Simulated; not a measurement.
# The 1T-HfTe2 monolayer between two gates

Aim: charge, voltage and capacitance of the 1T-HfTe2 monolayer in a field-effect set-up.

Method: plane-wave DFT, PBE-D3(BJ), built-in PAW, in the first sound run; inputs show where later runs differ.

**1. Starting point**

The cell holds 3 atoms: 2 Te and 1 Hf. Cell: a = 3.970 Å, b = 3.970 Å, c = 38.593 Å, α = 90.0°, β = 90.0°, γ = 120.0°. Vacuum lies along c.

**2. Relaxing the slab**

The starting cell is a guess, so the in-plane lattice and the atoms are relaxed first, with the slab cut off from its images along the normal.

input.yaml

```yaml
crystal:
  lattice:
    - [3.97, 0.0, 0.0]
    - [-1.985, 3.438120853, 0.0]
    - [0.0, 0.0, 38.5931473298]
  atoms:
    - { symbol: Te, position: [0.6666666667, 0.3333333333, 0.4508572429] }
    - { symbol: Hf, position: [0.0, 0.0, 0.5] }
    - { symbol: Te, position: [0.3333333333, 0.6666666667, 0.5491427571] }
  periodic: [true, true, false]
kpoints:
  mp_grid: { grid: [12, 12, 1] }
hamiltonian:
  xc: pbe
  dispersion: d3bj
scf:
  occupations: { method: fermi_dirac, width: 0.05 }
  convergence: { dr2_threshold: 1.0e-09 }
relax:
  f_tol: 0.004
  max_steps: 90
  cell: {}
output:
  write_potential: true
  write_density: true
  volumetric_format: npy
```

Launch:

```sh
$ dft run input.yaml --threads 4 --pin off --max-ram 16384MiB --backend cpu --events-out ev --progress --plain --runs-dir out
```

Numbers of over 12 decimals in the logs are rounded to 6 here.

What it wrote:

```text
Warning: relax.cell: scf.convergence.dr2_threshold = 1e-9 eV is looser than the 1.57686496665e-10 eV advised for a relaxation that steers and ends on the stress (1e-10 eV for each atom of the cell: 3, times the square of relax.cell.stress_2d_tol = 0.05 N/m over 13.8 Å (the atoms' height at the walk's start and 5 Å past either face), 3.625e-2 GPa, over a crystal's default 0.05). What an SCF threshold leaves in a stress goes as its square root, and in the free energy as the threshold itself, and one threshold admits the most on a small cell: [figures from the program's tests cut] Set scf.convergence.dr2_threshold to 1.57686496665e-10 eV or tighter. [rest of the remark cut]
Engine: dft, aarch64-unknown-linux-gnu
Pseudopotentials: kind: paw
Pseudopotential: Te, paw, valence charge 16, recommended cutoff 420 eV (normal), Te.paw
Pseudopotential: Hf, paw, valence charge 26, recommended cutoff 420 eV (normal), Hf.paw
Functional definition: PBE
  parameter kappa = 0.804
  parameter beta = 0.066725
  exchange = pbe_x(kappa = kappa, mu = beta*pi^2/3)
  correlation = pbe_c(beta = beta)
Crystal: 3 atoms, lattice volume = 526.771 Å³
Basis set: ecut = 420 eV, 10413 PW (Γ), exchange–correlation on 54×54×540 points (8 copies of the dense FFT grid, shifted against one another)
Bands: 35, of which v1, the nominal top of the filled ones, is band 29 counted from 1 (28 counted from 0)
Symmetry: 12 space group operations
Space group: P-3m1 (ITA 164), of the structure as read, at distance tolerance 8.1e-5 Å
k-points: 19 of 144
Non-local potential: Te, projectors of the file, l = 0: 2, l = 1: 2, l = 2: 2, l = 3: 2
Non-local potential: Hf, projectors of the file, l = 0: 3, l = 1: 2, l = 2: 2, l = 3: 3
PAW form: soft (Blöchl's): semilocal exchange-correlation on the pseudo side does not see the compensation charge
PAW one-centre angular grid: Te, 590 points (default); XC on 64 Gauss nodes
PAW one-centre angular grid: Hf, 590 points (default); XC on 64 Gauss nodes
Initial density: superposition of atomic densities (neutral atoms: chi_scale 0, normalization atom), corrected by the library's trained network
Initial wavefunctions: pseudopotential atomic-orbital guess
Functional: x = pbe(κ = 0.804, μ = 0.219515), c = pbe(β = 0.066725)
SCF iter   1: F=—  HF=-29684.474458 eV  |F-HF|=—  |Δ(HF+E_count)|=         —  Δρ=8.02e-4  dr2=1.40e-2  ethr=1.77e-3  ⟨swp⟩=14.2  Hψ=3948  notcnv=0  defer=4
preconditioner: auto → LDOS  [insulator: Δε(μ)=0.117 eV  Ē_g=11.196 eV  σ=0.050 eV  W_gap=0.50  n_scr=52 (ndim 8)  ℏωp=8.9 eV  f_vac=0.798  D(μ)=0.87/eV (n_scr^D=6)  ε∞_Penn≈1.6  β→1.0]
SCF iter   2: F=—  HF=-29684.480089 eV  |F-HF|=—  |Δ(HF+E_count)|=   5.63e-3  Δρ=1.13e-3  dr2=4.75e-2  ethr=2.42e-5  ⟨swp⟩=3.9  Hψ=1802  notcnv=0  defer=16
SCF iter   3: F=—  HF=-29684.472839 eV  |F-HF|=—  |Δ(HF+E_count)|=   7.25e-3  Δρ=1.58e-4  dr2=4.20e-4  ethr=2.42e-5  ⟨swp⟩=3.0  Hψ=1409  notcnv=0  defer=16
SCF iter   4: F=—  HF=-29684.472787 eV  |F-HF|=—  |Δ(HF+E_count)|=   5.25e-5  Δρ=4.62e-5  dr2=1.97e-5  ethr=7.24e-7  ⟨swp⟩=3.8  Hψ=1388  notcnv=0  defer=16
SCF iter   5: F=—  HF=-29684.472797 eV  |F-HF|=—  |Δ(HF+E_count)|=   1.04e-5  Δρ=1.91e-5  dr2=2.58e-6  ethr=3.39e-8  ⟨swp⟩=3.0  Hψ=1485  notcnv=0  defer=16
SCF iter   6: F=—  HF=-29684.472814 eV  |F-HF|=—  |Δ(HF+E_count)|=   1.71e-5  Δρ=5.15e-6  dr2=2.90e-7  ethr=4.45e-9  ⟨swp⟩=2.5  Hψ=1266  notcnv=0  defer=16
SCF iter   7: F=—  HF=-29684.472815 eV  |F-HF|=—  |Δ(HF+E_count)|=   1.18e-7  Δρ=1.81e-6  dr2=3.08e-8  ethr=5.00e-10  ⟨swp⟩=3.1  Hψ=1649  notcnv=0  defer=16
SCF iter   8: F=-29684.472815 eV  HF=-29684.472815 eV  |F-HF|=1.71e-8  |Δ(HF+E_count)|=   1.17e-7  Δρ=3.36e-7  dr2=3.03e-10  ethr=1.72e-12  ⟨swp⟩=11.9  Hψ=5916  notcnv=0
SCF 1 converged in 8 iterations: F = -29684.472815 eV  dr2 = 3.03e-10
  greatest PAW one-centre occupation: 0.998 electrons in one spin orbital (limit 2), on the Hf atom at site 1 (counted from 0), in its partial waves of l = 3
relax step   1: F+E_penalty+E_count = -29684.47281473 eV  Δ(F+E_penalty+E_count) = +0.000e0 eV  max|allowed force component| = 1.095e0 eV/Å  Δτ_max = 0.0000 Å  P = -2.978 N/m  Ω = 526.771 Å³  fix = [c, alpha, beta]  reactions: c +0.000 N/m  (8 SCF iters, accepted)
Crystal: 3 atoms, lattice volume = 521.403 Å³
Basis set: ecut = 420 eV, 10329 PW (Γ), exchange–correlation on 54×54×540 points (8 copies of the dense FFT grid, shifted against one another)
Initial density: handed on by an earlier stage of this run
Initial wavefunctions: those handed on with the density
iter 1 solved again at ethr=4.34e-4 eV; its pass at ethr=3.10e-3 eV (dr2=2.52e-1 eV) is discarded
SCF iter   1: F=—  HF=-29684.617240 eV  |F-HF|=—  |Δ(HF+E_count)|=         —  Δρ=4.03e-3  dr2=2.55e-1  ethr=4.34e-4  ⟨swp⟩=2.2  Hψ=4471  notcnv=0
preconditioner: auto → LDOS  [metal: Δε(μ)=0.049 eV  Ē_g=11.503 eV  σ=0.050 eV  W_gap=0.23  n_scr=52 (ndim 8)  ℏωp=8.9 eV  f_vac=0.809  D(μ)=1.05/eV (n_scr^D=6)  β→1.0]
SCF iter   2: F=—  HF=-29684.612347 eV  |F-HF|=—  |Δ(HF+E_count)|=   4.89e-3  Δρ=2.78e-3  dr2=2.23e-1  ethr=4.34e-4  ⟨swp⟩=5.2  Hψ=1331  notcnv=0  defer=2
SCF iter   3: F=—  HF=-29684.577338 eV  |F-HF|=—  |Δ(HF+E_count)|=   3.50e-2  Δρ=6.32e-4  dr2=6.97e-3  ethr=3.84e-4  ⟨swp⟩=4.3  Hψ=1288  notcnv=0  defer=4
SCF iter   4: F=—  HF=-29684.575690 eV  |F-HF|=—  |Δ(HF+E_count)|=   1.65e-3  Δρ=1.46e-4  dr2=7.64e-5  ethr=1.20e-5  ⟨swp⟩=3.5  Hψ=1499  notcnv=0  defer=6
SCF iter   5: F=—  HF=-29684.575783 eV  |F-HF|=—  |Δ(HF+E_count)|=   9.24e-5  Δρ=5.90e-5  dr2=1.70e-5  ethr=1.32e-7  ⟨swp⟩=3.2  Hψ=1510  notcnv=0  defer=6
SCF iter   6: F=—  HF=-29684.575778 eV  |F-HF|=—  |Δ(HF+E_count)|=   4.32e-6  Δρ=2.03e-5  dr2=1.08e-6  ethr=2.93e-8  ⟨swp⟩=3.0  Hψ=1470  notcnv=0  defer=6
SCF iter   7: F=—  HF=-29684.575801 eV  |F-HF|=—  |Δ(HF+E_count)|=   2.29e-5  Δρ=5.89e-6  dr2=8.62e-8  ethr=1.87e-9  ⟨swp⟩=3.1  Hψ=1295  notcnv=0  defer=6
SCF iter   8: F=—  HF=-29684.575802 eV  |F-HF|=—  |Δ(HF+E_count)|=   6.76e-7  Δρ=1.08e-6  dr2=4.49e-9  ethr=1.49e-10  ⟨swp⟩=2.9  Hψ=1284  notcnv=0  defer=6
SCF iter   9: F=-29684.575802 eV  HF=-29684.575802 eV  |F-HF|=3.35e-9  |Δ(HF+E_count)|=   3.50e-8  Δρ=1.70e-7  dr2=1.39e-10  ethr=1.72e-12  ⟨swp⟩=12.3  Hψ=5076  notcnv=0
SCF 2 converged in 9 iterations: F = -29684.575802 eV  dr2 = 1.39e-10
  greatest PAW one-centre occupation: 0.998 electrons in one spin orbital (limit 2), on the Hf atom at site 1 (counted from 0), in its partial waves of l = 0
relax step   2: F+E_penalty+E_count = -29684.57580203 eV  Δ(F+E_penalty+E_count) = -1.030e-1 eV  max|allowed force component| = 7.060e-1 eV/Å  Δτ_max = 0.1986 Å  P = +1.133 N/m  Ω = 521.403 Å³  energy of the carried Pulay correction = +1.595e-4 eV  fix = [c, alpha, beta]  reactions: c +0.000 N/m  (9 SCF iters, accepted)
Crystal: 3 atoms, lattice volume = 518.813 Å³
Basis set: ecut = 420 eV, 10257 PW (Γ), exchange–correlation on 54×54×540 points (8 copies of the dense FFT grid, shifted against one another)
iter 1 solved again at ethr=7.74e-5 eV; its pass at ethr=3.10e-3 eV (dr2=4.49e-2 eV) is discarded
SCF iter   1: F=—  HF=-29684.634555 eV  |F-HF|=—  |Δ(HF+E_count)|=         —  Δρ=1.59e-3  dr2=3.28e-2  ethr=7.74e-5  ⟨swp⟩=2.7  Hψ=3805  notcnv=0
preconditioner: auto → LDOS  [metal: Δε(μ)=0.032 eV  Ē_g=11.357 eV  σ=0.050 eV  W_gap=0.16  n_scr=52 (ndim 8)  ℏωp=8.9 eV  f_vac=0.802  D(μ)=1.09/eV (n_scr^D=6)  β→1.0]
SCF iter   2: F=—  HF=-29684.633759 eV  |F-HF|=—  |Δ(HF+E_count)|=   7.95e-4  Δρ=9.76e-4  dr2=2.98e-2  ethr=5.66e-5  ⟨swp⟩=4.0  Hψ=1128  notcnv=0
SCF iter   3: F=—  HF=-29684.629993 eV  |F-HF|=—  |Δ(HF+E_count)|=   3.77e-3  Δρ=2.95e-4  dr2=1.55e-3  ethr=5.13e-5  ⟨swp⟩=3.3  Hψ=1096  notcnv=0
SCF iter   4: F=—  HF=-29684.629709 eV  |F-HF|=—  |Δ(HF+E_count)|=   2.84e-4  Δρ=7.89e-5  dr2=3.54e-5  ethr=2.66e-6  ⟨swp⟩=3.6  Hψ=1472  notcnv=0
SCF iter   5: F=—  HF=-29684.629741 eV  |F-HF|=—  |Δ(HF+E_count)|=   3.24e-5  Δρ=2.55e-5  dr2=3.77e-6  ethr=6.11e-8  ⟨swp⟩=3.1  Hψ=1396  notcnv=0
SCF iter   6: F=—  HF=-29684.629761 eV  |F-HF|=—  |Δ(HF+E_count)|=   2.02e-5  Δρ=1.20e-5  dr2=4.48e-7  ethr=6.50e-9  ⟨swp⟩=3.0  Hψ=1464  notcnv=0
SCF iter   7: F=—  HF=-29684.629763 eV  |F-HF|=—  |Δ(HF+E_count)|=   1.71e-6  Δρ=3.09e-6  dr2=3.33e-8  ethr=7.72e-10  ⟨swp⟩=3.0  Hψ=1454  notcnv=0
SCF iter   8: F=—  HF=-29684.629763 eV  |F-HF|=—  |Δ(HF+E_count)|=   2.03e-7  Δρ=7.19e-7  dr2=2.18e-9  ethr=5.74e-11  ⟨swp⟩=3.5  Hψ=1458  notcnv=0
SCF iter   9: F=-29684.629763 eV  HF=-29684.629763 eV  |F-HF|=1.82e-9  |Δ(HF+E_count)|=   2.26e-8  Δρ=1.14e-7  dr2=4.00e-11  ethr=1.72e-12  ⟨swp⟩=11.5  Hψ=4856  notcnv=0
SCF 3 converged in 9 iterations: F = -29684.629763 eV  dr2 = 4.00e-11
relax step   3: F+E_penalty+E_count = -29684.62976305 eV  Δ(F+E_penalty+E_count) = -5.396e-2 eV  max|allowed force component| = 4.913e-2 eV/Å  Δτ_max = 0.0854 Å  P = -0.519 N/m  Ω = 518.813 Å³  energy of the carried Pulay correction = +2.370e-4 eV  fix = [c, alpha, beta]  reactions: c -0.000 N/m  (9 SCF iters, accepted)
[...]
relax step   4: F+E_penalty+E_count = -29684.63224899 eV  Δ(F+E_penalty+E_count) = -2.486e-3 eV  max|allowed force component| = 9.976e-3 eV/Å  Δτ_max = 0.0031 Å  P = -0.255 N/m  Ω = 514.753 Å³  energy of the carried Pulay correction = +3.593e-4 eV  fix = [c, alpha, beta]  reactions: c -0.000 N/m  (7 SCF iters, accepted)
[...]
relax step   5: F+E_penalty+E_count = -29684.63335183 eV  Δ(F+E_penalty+E_count) = -1.103e-3 eV  max|allowed force component| = 2.012e-3 eV/Å  Δτ_max = 0.0080 Å  P = +0.018 N/m  Ω = 509.593 Å³  energy of the carried Pulay correction = +5.162e-4 eV  fix = [c, alpha, beta]  reactions: c +0.000 N/m  (8 SCF iters, accepted)
Initial wavefunctions: pseudopotential atomic-orbital guess (no wavefunctions were taken with the density)
iter 1 solved again at ethr=1.80e-7 eV; its pass at ethr=3.10e-3 eV (dr2=1.05e-4 eV) is discarded
SCF iter   1: F=—  HF=-29684.632760 eV  |F-HF|=—  |Δ(HF+E_count)|=         —  Δρ=1.39e-5  dr2=1.38e-7  ethr=1.80e-7  ⟨swp⟩=6.8  Hψ=6761  notcnv=0
preconditioner: auto → LDOS  [metal: Δε(μ)=0.101 eV  Ē_g=11.386 eV  σ=0.050 eV  W_gap=0.45  n_scr=52 (ndim 8)  ℏωp=9.0 eV  f_vac=0.802  D(μ)=0.94/eV (n_scr^D=6)  β→1.0]
SCF iter   2: F=—  HF=-29684.632803 eV  |F-HF|=—  |Δ(HF+E_count)|=   4.30e-5  Δρ=1.21e-5  dr2=6.31e-7  ethr=2.38e-10  ⟨swp⟩=5.0  Hψ=2217  notcnv=0
SCF iter   3: F=—  HF=-29684.632801 eV  |F-HF|=—  |Δ(HF+E_count)|=   1.16e-6  Δρ=3.89e-6  dr2=1.37e-7  ethr=2.38e-10  ⟨swp⟩=3.4  Hψ=1537  notcnv=0
SCF iter   4: F=—  HF=-29684.632801 eV  |F-HF|=—  |Δ(HF+E_count)|=   6.06e-9  Δρ=6.83e-7  dr2=8.02e-9  ethr=2.36e-10  ⟨swp⟩=2.9  Hψ=1439  notcnv=0
SCF iter   5: F=-29684.632801 eV  HF=-29684.632801 eV  |F-HF|=1.59e-9  |Δ(HF+E_count)|=   1.11e-9  Δρ=1.69e-7  dr2=1.53e-10  ethr=1.72e-12  ⟨swp⟩=13.9  Hψ=6228  notcnv=0
SCF 6 converged in 5 iterations: F = -29684.632801 eV  dr2 = 1.53e-10
relax step   6: F+E_penalty+E_count = -29684.63280142 eV  Δ(F+E_penalty+E_count) = +5.504e-4 eV  max|allowed force component| = 2.141e-3 eV/Å  Δτ_max = 0.0000 Å  P = +0.019 N/m  Ω = 509.593 Å³  fix = [c, alpha, beta]  reactions: c +0.000 N/m  stress off target by 1.86e-2 N/m on what of the cell is left free  SCF on the basis re-selected at this cell (its energy is not comparable with the rows above)  (5 SCF iters)
basis re-selected at this cell: Δ(F+E_penalty+E_count) = +5.504e-4 eV, ΔP = +0.001 N/m vs the last step (what re-selecting the basis moved, of the pressure what is left beyond the Pulay correction that the steps carried, after the strain that the cell walked since its last selection, with what the two solves' SCF thresholds leave and, on support functions, any second-order correction that the steps lacked; it is no m [...]
SCF converged after 5 iterations
Free energy (F): -29684.632801 eV
Harris-Foulkes:  -29684.632801 eV  (|F-HF|=1.59e-9)
Internal energy: -29684.625467 eV  (E = F + TS)
E sigma→0 (E₀):  -29684.629134 eV
Entropy (-TS):   -0.007335 eV (-2.445 meV/atom)
Fermi energy:    -4.687090 eV
--- Per-component energies (eV) ---
  E_band       = -1567.534846
  E_kinetic    = 782.040298
  E_local      = -193201.594764  (includes V_loc(G=0)·N_el)
  E_nonlocal   = -1864.450184
  E_hartree    = 96262.500809
  E_xc         = -547.815655
  E_vxc        = -473.424170  (∫ρ·V_xc dr)
  E_paw        = -16251.669467  (= ΣΔE_a)
  E_vpaw       = 664.895269  (= ΣTr[D̂ρ^β])
  E_aug_tail   = -0.000393  (compensation charges beyond the density's cutoff)
  E_ewald      = 85137.276103
  E_disp       = -0.912215  (pairwise vdW)
  E_smearing   = -0.007335  (= −TS)
  E_closure    = -0.000000  (closes the sum)
  Σ components = -29684.632801   (vs F -29684.632801, Δ=0.00e0)
--- Forces (eV/Å), atoms counted from 1 ---
  atom   1  Te     0.00000000    -0.00000000    -0.00214106
  atom   2  Hf    -0.00000000    -0.00000000     0.00000000
  atom   3  Te     0.00000000     0.00000000     0.00214106
  max |Σ_I F_I| component: 4.34e-19 eV/Å
--- 2D stress c σ (N/m, compression-positive) ---
        0.018630      -0.000000      -0.000000
       -0.000000       0.018630      -0.000000
       -0.000000      -0.000000       0.000000
  P = ½ c Tr σ = 0.0186 N/m
--- Band table (eV; the first three rows and the last of 19) ---
  k-point 0: bands = [... 25 lower, -6.6263, -6.2433, -4.2094, -4.2094, -3.7560, -3.6969, -3.6969, -0.8720, ... 2 higher]
  k-point 1: bands = [... 25 lower, -6.6051, -5.9675, -5.0449, -4.6145, -3.7921, -3.2958, -3.2925, -1.0000, ... 2 higher]
  k-point 2: bands = [... 25 lower, -6.5669, -6.2696, -5.7713, -5.1108, -3.9964, -2.9388, -2.8269, -1.4445, ... 2 higher]
  k-point 18: bands = [... 25 lower, -8.3862, -7.2860, -6.9306, -6.9306, -3.0008, -2.6067, -2.6067, -0.7840, ... 2 higher]
  the weakly bound empty levels are not read free of the cell's end (no_gap_told)
--- Relaxed structure (5 steps of the walk, 5 accepted, 1 SCFs on fresh bases) ---
  F+E_penalty+E_count = -29684.63280142 eV   max|allowed force component| = 2.141e-3 eV/Å   (the final SCF, on the basis selected at the relaxed cell)
  cell:  # Å, volume = 509.5926 Å³
    - [3.904731, 0.0, 0]
    - [-1.952366, 3.381596, 0]
    - [0, 0, 38.5931473298]
  atoms:
    - { symbol: Te, position: [0.666667, 0.333333, 0.453503] }
    - { symbol: Hf, position: [0, 0, 0.5] }
    - { symbol: Te, position: [0.333333, 0.666667, 0.546497] }
```

It took 34 s on 4 threads of Arm Neoverse V2, shared host; peak memory 1 GiB.

The steps of the relaxation:

```
step  energy less that of the first step (eV)  largest force component (eV/Å)  volume (Å³)
   1                                   0.0000                          1.0946       526.77
   2                                  -0.1030                          0.7060       521.40
   3                                  -0.1569                          0.0491       518.81
   4                                  -0.1594                          0.0100       514.75
   5                                  -0.1605                          0.0020       509.59
  6*                                  -0.1600                          0.0021       509.59
```

Relaxation steps marked * repeat the geometry before them on a plane-wave basis chosen anew for their cell, so energy and pressure can jump there.

The run keeps the 12 symmetry operations that it works with, so distortions that break them were not tested.

```
cell as run  before  after  change
      a (Å)   3.970  3.905  -1.6 %
      b (Å)   3.970  3.905  -1.6 %
```

The atoms that moved most (Å, along periodic axes as changes of fractional coordinates times the final cell, across vacuum about the mean position):

```
atom     dx     dy      dz  length
 Te3  0.000  0.000  -0.102   0.102
 Te1  0.000  0.000   0.102   0.102
```

Final coordinates:

```xyz
3
Lattice="3.9047 0.0000 0.0000 -1.9524 3.3816 0.0000 0.0000 0.0000 38.5931" Properties=species:S:1:pos:R:3
Te    1.9524    1.1272   17.5021
Hf    0.0000    0.0000   19.2966
Te    0.0000    2.2544   21.0910
```

Numbers from this step:

```
energy at zero smearing : -29684.6291 eV
```

The lattice constant a goes from 3.970 to 3.905 Å.

(Continued in part 2 of 4.)

[Logs are printed without paths, hosts, clocks, repeated set-up lines and the standing remarks that a program may print on its own settings, such as how far it seeks lower states.]

[Hosts, paths, dates, database ids (printed as entryN), source tags and the programs' standing remarks are cut or masked in the printed files.]

[Maps of the electrostatic potential energy from the program leave out the sawtooth potential of an applied field or a dipole correction, so their vacuum need not be flat; planar profiles and work functions include it.]
